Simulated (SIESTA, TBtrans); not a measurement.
# benzoquinonedithiolate between adatoms on two Au(111) faces, 3 x 3 cell: electron transport, part 2 of 3

Aim: how much does the transmission of benzoquinonedithiolate between adatoms on two Au(111) faces, 3 x 3 cell hang on the level of theory, and what does each level cost? The current runs along the third cell vector; the first and last atoms are layers of the leads.

SIESTA 5.4.2 and TBtrans 5.4.2; PBE, numerical atomic orbitals (DZP), PseudoDojo norm-conserving files converted to PSML; other levels are named step by step (the session's first sound run).

So far. Step 2 (Bulk run of the lead): SIESTA lists orbital radii in bohr. The longest on the lead's atoms, 6.13 bohr, is 3.24 Å, so two such orbitals overlap up to 6.49 Å; the nearest atoms of layers two apart are 9.78 Å apart. The projectors of the pseudopotentials let the Hamiltonian reach a little farther than the overlap.

### Step 3. Self-consistent junction, 0 V, case PBE, DZP

This step: PBE, numerical atomic orbitals (DZP), PseudoDojo norm-conserving files converted to PSML; periodic run of the junction (SIESTA 5.4.2).

The junction runs as a periodic cell, and its Hamiltonian is saved for the transmission.

Input file DEV.fdf:

```
SystemLabel DEV
NumberOfAtoms 86
NumberOfSpecies 5
%block ChemicalSpeciesLabel
  1 79 Au
  2 16 S
  3 1 H
  4 6 C
  5 8 O
%endblock ChemicalSpeciesLabel
LatticeConstant 1.0 Ang
%block LatticeVectors
  8.845906 0.000000 0.000000
  4.422953 7.660779 0.000000
  0.000000 0.000000 31.277633
%endblock LatticeVectors
AtomicCoordinatesFormat Ang
%block AtomicCoordinatesAndAtomicSpecies
  0.000000 0.000000 1.203775 1
  1.474318 2.553593 1.203775 1
  2.948635 5.107186 1.203775 1
  2.948635 0.000000 1.203775 1
  4.422953 2.553593 1.203775 1
  5.897271 5.107186 1.203775 1
  5.897271 0.000000 1.203775 1
  7.371588 2.553593 1.203775 1
  8.845906 5.107186 1.203775 1
  1.474318 0.851198 3.611326 1
  2.948635 3.404791 3.611326 1
  4.422953 5.958384 3.611326 1
  4.422953 0.851198 3.611326 1
  5.897271 3.404791 3.611326 1
  7.371588 5.958384 3.611326 1
  7.371588 0.851198 3.611326 1
  8.845906 3.404791 3.611326 1
  10.320223 5.958384 3.611326 1
  2.948635 1.702395 6.018877 1
  4.422953 4.255988 6.018877 1
  5.897271 6.809581 6.018877 1
  5.897271 1.702395 6.018877 1
  7.371588 4.255988 6.018877 1
  8.845906 6.809581 6.018877 1
  8.845906 1.702395 6.018877 1
  10.320223 4.255988 6.018877 1
  11.794541 6.809581 6.018877 1
  4.422953 2.553593 8.185672 1
  3.465554 2.000813 10.259381 2
  5.808686 3.353661 11.301029 3
  4.029203 2.326245 11.865215 4
  5.169178 2.984430 12.094956 4
  2.136457 1.233438 12.863117 5
  3.190951 1.842267 13.001022 4
  5.654963 3.264908 13.461509 4
  6.709457 3.873737 13.599415 5
  3.676736 2.122745 14.367576 4
  4.816710 2.780931 14.597316 4
  3.037228 1.753516 15.161502 3
  5.380356 3.106367 16.203152 2
  4.422953 2.553593 18.276860 1
  1.474318 0.851198 20.443655 1
  2.948635 3.404791 20.443655 1
  4.422953 5.958384 20.443655 1
  4.422953 0.851198 20.443655 1
  5.897271 3.404791 20.443655 1
  7.371588 5.958384 20.443655 1
  7.371588 0.851198 20.443655 1
  8.845906 3.404791 20.443655 1
  10.320223 5.958384 20.443655 1
  2.948635 1.702395 22.851206 1
  4.422953 4.255988 22.851206 1
  5.897271 6.809581 22.851206 1
  5.897271 1.702395 22.851206 1
  7.371588 4.255988 22.851206 1
  8.845906 6.809581 22.851206 1
  8.845906 1.702395 22.851206 1
  10.320223 4.255988 22.851206 1
  11.794541 6.809581 22.851206 1
  0.000000 0.000000 25.258757 1
  1.474318 2.553593 25.258757 1
  2.948635 5.107186 25.258757 1
  2.948635 0.000000 25.258757 1
  4.422953 2.553593 25.258757 1
  5.897271 5.107186 25.258757 1
  5.897271 0.000000 25.258757 1
  7.371588 2.553593 25.258757 1
  8.845906 5.107186 25.258757 1
  1.474318 0.851198 27.666307 1
  2.948635 3.404791 27.666307 1
  4.422953 5.958384 27.666307 1
  4.422953 0.851198 27.666307 1
  5.897271 3.404791 27.666307 1
  7.371588 5.958384 27.666307 1
  7.371588 0.851198 27.666307 1
  8.845906 3.404791 27.666307 1
  10.320223 5.958384 27.666307 1
  2.948635 1.702395 30.073858 1
  4.422953 4.255988 30.073858 1
  5.897271 6.809581 30.073858 1
  5.897271 1.702395 30.073858 1
  7.371588 4.255988 30.073858 1
  8.845906 6.809581 30.073858 1
  8.845906 1.702395 30.073858 1
  10.320223 4.255988 30.073858 1
  11.794541 6.809581 30.073858 1
%endblock AtomicCoordinatesAndAtomicSpecies
XC.Functional GGA
XC.Authors PBE
PAO.BasisSize DZP
PAO.EnergyShift 0.01 Ry
PAO.SplitNorm 0.15
Mesh.Cutoff 300 Ry
ElectronicTemperature 300 K
Spin non-polarized
MaxSCFIterations 200
SCF.MustConverge true
SCF.DM.Tolerance 0.0001
SCF.H.Tolerance 0.001 eV
SCF.Mixer.Method Pulay
SCF.Mixer.Weight 0.05
SCF.Mixer.History 10
WriteMullikenPop 1
%block kgrid.MonkhorstPack
  4 0 0 0.0
  0 4 0 0.0
  0 0 2 0.0
%endblock kgrid.MonkhorstPack
%block TS.Elecs
  Left
  Right
%endblock TS.Elecs
%block TS.Elec.Left
  HS ELEC.TSHS
  chemical-potential Left
  semi-inf-direction -A3
  electrode-position 1
  bulk false
  Eta 0.0001 eV
  Out-of-core true
  tbt.Out-of-core false
%endblock TS.Elec.Left
%block TS.Elec.Right
  HS ELEC.TSHS
  chemical-potential Right
  semi-inf-direction +A3
  electrode-position end -1
  bulk false
  Eta 0.0001 eV
  Out-of-core true
  tbt.Out-of-core false
%endblock TS.Elec.Right
%block TS.ChemPots
  Left
  Right
%endblock TS.ChemPots
%block TS.ChemPot.Left
  mu V/2
  contour.eq
    begin
      C-Left
      T-Left
    end
%endblock TS.ChemPot.Left
%block TS.Contour.C-Left
  part circle
  from -130.0 eV + V/2 to -10 kT + V/2
  points 40
  method g-legendre
%endblock TS.Contour.C-Left
%block TS.Contour.T-Left
  part tail
  from prev to inf
  points 10
  method g-fermi
%endblock TS.Contour.T-Left
%block TS.ChemPot.Right
  mu -V/2
  contour.eq
    begin
      C-Right
      T-Right
    end
%endblock TS.ChemPot.Right
%block TS.Contour.C-Right
  part circle
  from -130.0 eV - V/2 to -10 kT - V/2
  points 40
  method g-legendre
%endblock TS.Contour.C-Right
%block TS.Contour.T-Right
  part tail
  from prev to inf
  points 10
  method g-fermi
%endblock TS.Contour.T-Right
TS.Elecs.Neglect.Principal true
TS.Contours.Eq.Pole 2.5 eV
%block TS.Contours.nEq
  neq
%endblock TS.Contours.nEq
%block TS.Contour.nEq.neq
  part line
  from -|V|/2 - 5 kT to |V|/2 + 5 kT
  delta 0.02 eV
  method mid-rule
%endblock TS.Contour.nEq.neq
SaveElectrostaticPotential true
DM.UseSaveDM true
SolutionMethod diagon
TS.HS.Save true
```

Command:

```bash
$ OMP_NUM_THREADS=1 mpirun -n 4 siesta DEV.fdf > dzp.scf0.out
```

Output:

```text
[set-up: chosen lines alone; mixer, timer, moment and ruler lines and repeats of a warning are left out throughout]
                           *  WELCOME TO SIESTA  *
reinit: Reading from file DEV.fdf
reinit: System Label: DEV
Semicore shell(s) with  8 electrons included in the valence for Au
# WARNING: This information might be incomplete!
siesta: System type = bulk
initatomlists: Number of atoms, orbitals, and projectors:     86  1546  1970
redata: Spin configuration                          = none
redata: Mesh Cutoff                                 =   300.0000 Ry
redata: Max. number of SCF Iter                     =      200
Total number of electrons:  1456.000000
siesta: k-grid: Number of k-points = 23
Attempting to read DM from file... Failed...
InitMesh: MESH = 80 x 80 x 360 = 2304000
InitMesh: Mesh cutoff (required, used) =   300.000   301.395 Ry
[...]
iscf     Eharris(eV)        E_KS(eV)     FreeEng(eV)     dDmax    Ef(eV) dHmax(eV)
   scf:    1  -297816.289965  -299789.684514  -299789.735272  1.890380  0.119093 99.787984
   scf:    2  -293021.941006  -298574.408757  -298574.560987  1.290818 -0.950739139.761955
   scf:    3  -299218.617112  -300458.860668  -300458.944964  1.087293 -0.914535 49.102560
   scf:    4  -300834.359037  -300702.927026  -300703.033201  0.275326 -1.724027 16.793951
   scf:    5  -300572.052342  -300702.848914  -300702.935405  0.596000 -2.184080 35.095972
   scf:    6  -300648.210592  -300757.947612  -300758.040513  0.518213 -1.907811 17.151641
   scf:    7  -300713.132956  -300752.552157  -300752.652285  0.315498 -2.470012 33.930314
   scf:    8  -300843.692947  -300808.627728  -300808.698853  0.235632 -2.585861 15.201890
   scf:    9  -300827.854573  -300819.921328  -300819.980665  0.060637 -2.748166  8.188687
   scf:   10  -300821.869129  -300820.931265  -300820.989921  0.010589 -2.789964  7.418178
   scf:   11  -300821.376855  -300824.214362  -300824.286258  0.134217 -2.890087  2.546828
   scf:   12  -300824.239468  -300824.227392  -300824.299225  0.001611 -2.892350  2.507102
   scf:   13  -300822.983099  -300823.703176  -300823.776330  0.023798 -2.911162  3.760320
   scf:   14  -300824.898477  -300824.698918  -300824.768121  0.076014 -2.912875  0.761606
   scf:   15  -300824.678718  -300824.692421  -300824.762253  0.008197 -2.912064  0.832983
   scf:   16  -300824.693336  -300824.693349  -300824.763278  0.002497 -2.912559  0.716785
   scf:   17  -300824.609201  -300824.707540  -300824.775832  0.022626 -2.916091  0.613155
   scf:   18  -300824.706293  -300824.707200  -300824.775755  0.001917 -2.922327  0.606995
   scf:   19  -300824.738406  -300824.725075  -300824.794157  0.007605 -2.926040  0.395638
   scf:   20  -300824.739154  -300824.734682  -300824.804238  0.006033 -2.928452  0.124326
   scf:   21  -300824.725885  -300824.733300  -300824.803335  0.006465 -2.932536  0.179086
   scf:   22  -300824.736588  -300824.735662  -300824.805506  0.002912 -2.933162  0.036180
   scf:   23  -300824.735168  -300824.735681  -300824.805414  0.001867 -2.933808  0.053272
   scf:   24  -300824.735822  -300824.735832  -300824.805641  0.000937 -2.934373  0.007634
   scf:   25  -300824.735829  -300824.735832  -300824.805648  0.000157 -2.934614  0.004743
   scf:   26  -300824.735832  -300824.735833  -300824.805653  0.000170 -2.935202  0.004857
   scf:   27  -300824.735856  -300824.735845  -300824.805654  0.000164 -2.935291  0.002933
   scf:   28  -300824.735840  -300824.735843  -300824.805656  0.000117 -2.935433  0.001793
   scf:   29  -300824.735844  -300824.735844  -300824.805657  0.000057 -2.935581  0.001989
   scf:   30  -300824.735832  -300824.735838  -300824.805657  0.000077 -2.935631  0.001752
   scf:   31  -300824.735840  -300824.735839  -300824.805657  0.000019 -2.935657  0.000473
SCF Convergence by DM+H criterion
max |DM_out - DM_in|         :     0.0000185145
max |H_out - H_in|      (eV) :     0.0004731248
SCF cycle converged after 31 iterations
[...]
siesta: E_KS(eV) =          -300824.7358
[...]
Max    1.721638    constrained
[...]
[... cut ...]
[...]
siesta: Final energy (eV):
siesta:  Band Struct. =  -48592.422032
siesta:       Kinetic =   87020.259622
siesta:       Hartree =  847927.462741
siesta:         Edftu =       0.000000
siesta:       Eso     =       0.000000
siesta:    Ext. field =       0.000000
siesta:         Exch. =  -50066.338071
siesta:         Corr. =   -3105.010116
siesta:     Bulk bias =       0.000000
siesta:   Exch.-corr. =  -53171.348187
siesta:  Ion-electron =-1793049.826616
siesta:       Ion-ion =  610448.716600
siesta:       Ekinion =       0.000000
siesta: D3 dispersion =       0.000000
siesta:         Total = -300824.735839
siesta:         Fermi =      -2.935657
[...]
WARNING: BASIS_ENTHALPY and BASIS_HARRIS_ENTHALPY files are deprecated. They will be removed in future releases.
[...]
dhscf: Vacuum level (max, mean) =    2.941403    2.323828 eV
[...]
Job completed
Job completed
```

Wall time 50 min (4 MPI ranks of Arm Neoverse V1, shared host); peak memory 1.8 GiB.

Numbers from this step:

```
free energy  : -300824.8057 eV
Fermi energy : -2.936 eV
orbitals     : 1546
```

This run is periodic; the leads' self-energies come in only at the next step. The largest force on an atom between the electrode layers is 2.3 eV/Å, so this geometry lies well off its minimum at this level.

### Step 4. T(E) at 0 V, case PBE, DZP

This step: PBE, numerical atomic orbitals (DZP), PseudoDojo norm-conserving files converted to PSML; Hamiltonian of the periodic cell between leads' self-energies (TBtrans 5.4.2).

With the Hamiltonian fixed, the transmission follows on an energy grid along the real axis; no further self-consistency is needed.

Input file TBT.fdf:

```
TS.Voltage 0 eV
TBT.HS DEV.TSHS
%block TBT.k
  4 0 0 0.0
  0 4 0 0.0
  0 0 1 0.0
%endblock TBT.k
%block TBT.Contour.line
  from -1.02 eV to 1.02 eV
  delta 0.04 eV
  method mid-rule
%endblock TBT.Contour.line
TBT.T.Bulk true
TBT.DOS.Gf true
TBT.T.Eig 3
TBT.Elecs.Eta 0.0001 eV
%include DEV.fdf
```

Command:

```bash
$ OMP_NUM_THREADS=1 mpirun -n 4 tbtrans TBT.fdf > dzp.tbt0.out
```

Output:

```text
[set-up: chosen lines alone; mixer, timer, moment and ruler lines and repeats of a warning are left out throughout]
                           *  WELCOME TO TBtrans  *
reinit: Reading from file TBT.fdf
reinit: System Label: DEV
tbt: Number of transport k-points = 10
tbt: Electronic temperature (reference)             =  300.0000 K
tbt: No applied bias
tbt:           >> Electrodes <<
tbt: >> Left
tbt:   Chemical shift                               =    0.000000 eV
tbt:   Electronic temperature                       =  300.000000 K
tbt:   Electrode self-energy imaginary Eta          =  0.1000E-03 eV
tbt: >> Right
tbt:   Chemical shift                               =    0.000000 eV
tbt:   Electronic temperature                       =  300.000000 K
tbt:   Electrode self-energy imaginary Eta          =  0.1000E-03 eV
ts:              >> TBtrans contour <<
 Left principal cell is perfect!
 Right principal cell is perfect!
Region (32): [A]-device
  [ 28 -- 59 ]
  [ 1 -- 27 ]
  [ 28 -- 31 ]
  [ 60 -- 86 ]
  [ 42 -- 59 ]
Region (4): [TRI] device region
tbt: [memory] sum of electrode and sparse: 52.418 MB
tbt: Estimated file size of DEV.TBT.nc: 3.033 MB
[...]
Currents (ensure entire Fermi function window):
Left -> Right, V [V] / I [A]:  0.00000     V /  0.00000     A
Left -> Right, V [V] / P [W]:  0.00000     V /  0.00000     W
```

Wall time 29 min (4 MPI ranks); peak memory 0.64 GiB.

This step gave:

```
transmission at the Fermi level : 0.1926
open channels of the lead       : 7.685
conductance                     : 0.2632 G₀
thermopower                     : 111.9 μV/K
```

One spin. Transmission against energy, zero at the Fermi level:

```tsv
energy (eV)	transmission
-1.000	0.0997
-0.960	0.0705
-0.880	0.0317
-0.840	0.0224
-0.800	0.0190
-0.720	0.0340
-0.680	0.0629
-0.640	0.136
-0.560	1.26
-0.520	1.23
-0.440	0.782
-0.400	0.554
-0.360	0.459
-0.320	0.732
-0.280	0.424
-0.240	0.380
-0.200	0.468
-0.120	0.985
-0.080	0.841
-0.040	0.429
0.000	0.193
0.040	0.0942
0.080	0.0511
0.120	0.0302
0.200	0.0126
0.240	0.00887
0.280	0.00751
0.360	0.0121
0.400	0.0141
0.440	0.00447
0.520	8.3e-4
0.560	6.0e-4
0.640	3.7e-4
0.680	3.0e-4
0.720	2.7e-4
0.800	2.9e-4
0.840	3.3e-4
0.880	4.1e-4
0.960	6.7e-4
1.000	8.8e-4
```

At the mean Fermi level; k in fractions of b1, b2. Transmission by k:

```tsv
k1	k2	weight	t
-0.25	-1.09e-17	0.125	0.2182
0	0	0.0625	0.2698
0.5	2.17e-17	0.0625	0.1043
-0.25	0.25	0.125	0.1168
0	0.25	0.125	0.2182
0.25	0.25	0.125	0.242
0.5	0.25	0.125	0.203
-0.25	0.5	0.125	0.203
0	0.5	0.0625	0.1043
0.5	0.5	0.0625	0.2001
```

One spin. The open channels of the lead by energy, zero at the Fermi level:

energy (eV), open channels of the lead and a bar from the least value:
```
   -1.000       5.69 
   -0.920       5.69 
   -0.800       5.69 
   -0.720       5.69 
   -0.600       5.81 ##
   -0.520       5.81 ##
   -0.440       6.56 #############
   -0.320       7.68 ##############################
   -0.240       7.68 ##############################
   -0.160       7.68 ##############################
   -0.040       7.68 ##############################
    0.000       7.68 ##############################
    0.040       7.68 ##############################
    0.160       7.68 ##############################
    0.240       7.31 ########################
    0.320       7.31 ########################
    0.440       7.31 ########################
    0.520       7.31 ########################
    0.600       7.31 ########################
    0.720       7.31 ########################
    0.800       7.31 ########################
    0.920       7.31 ########################
    1.000       7.31 ########################
```

The eigenchannel transmission by energy, zero at the Fermi level:

```tsv
energy (eV)	channel 1	channel 2	channel 3
-1.000	0.0961	0.00352	8.7e-5
-0.920	0.0419	0.00553	7.7e-5
-0.800	0.0141	0.00488	1.4e-5
-0.720	0.0305	0.00274	6.8e-4
-0.600	0.224	0.157	5.7e-4
-0.520	0.778	0.450	8.2e-4
-0.440	0.679	0.102	0.00157
-0.320	0.413	0.312	0.00755
-0.240	0.356	0.0148	0.00866
-0.160	0.657	0.0207	0.00227
-0.040	0.424	0.00435	6.0e-4
0.000	0.189	0.00353	4.4e-4
0.040	0.0908	0.00305	3.3e-4
0.160	0.0167	0.00211	1.7e-4
0.240	0.00694	0.00181	1.2e-4
0.320	0.00638	0.00160	8.8e-5
0.440	0.00369	7.2e-4	5.8e-5
0.520	5.5e-4	2.3e-4	3.9e-5
0.600	3.7e-4	6.7e-5	2.5e-5
0.720	2.5e-4	1.9e-5	4.6e-7
0.800	2.3e-4	4.1e-5	1.6e-5
0.920	3.4e-4	1.6e-4	1.4e-5
1.000	7.1e-4	1.5e-4	1.3e-5
```

The conductance is 0.263 G0. That is a thermal mean; T at the Fermi level itself gives 0.193 G0. The largest eigenchannels at the Fermi level pass 0.19 and 0.0035 (means over the transverse mesh). The thermopower is positive, since T(E) falls through the Fermi level. By hand: With G0 = 2e²/h = 77.48 µS, G = 0.263 × 77.48 µS = 20.4 µS, a resistance of 49.0 kΩ a cell. Mott's formula S = −(π²k²T/3e) d ln T/dE has the factor 7.33 µV/K × eV at 300 K; T(−0.05 eV) = 0.5318 and T(+0.05 eV) = 0.08343 give a slope of -18.5 per eV and S ≈ 136 µV/K, against 112 from the full integral.

At the Fermi level the transmission is 0.193.

[end of part 2 of 3]

[Logs are printed without paths, hosts, clocks, repeated set-up lines and the standing remarks that a program may print on its own settings, such as how far it seeks lower states.]

[Hosts, paths, dates, database ids (printed as entryN), source tags and the programs' standing remarks are cut or masked in the printed files.]

[The hand estimate by Mott's formula is printed only where it lies within 25 % of the full integral.]
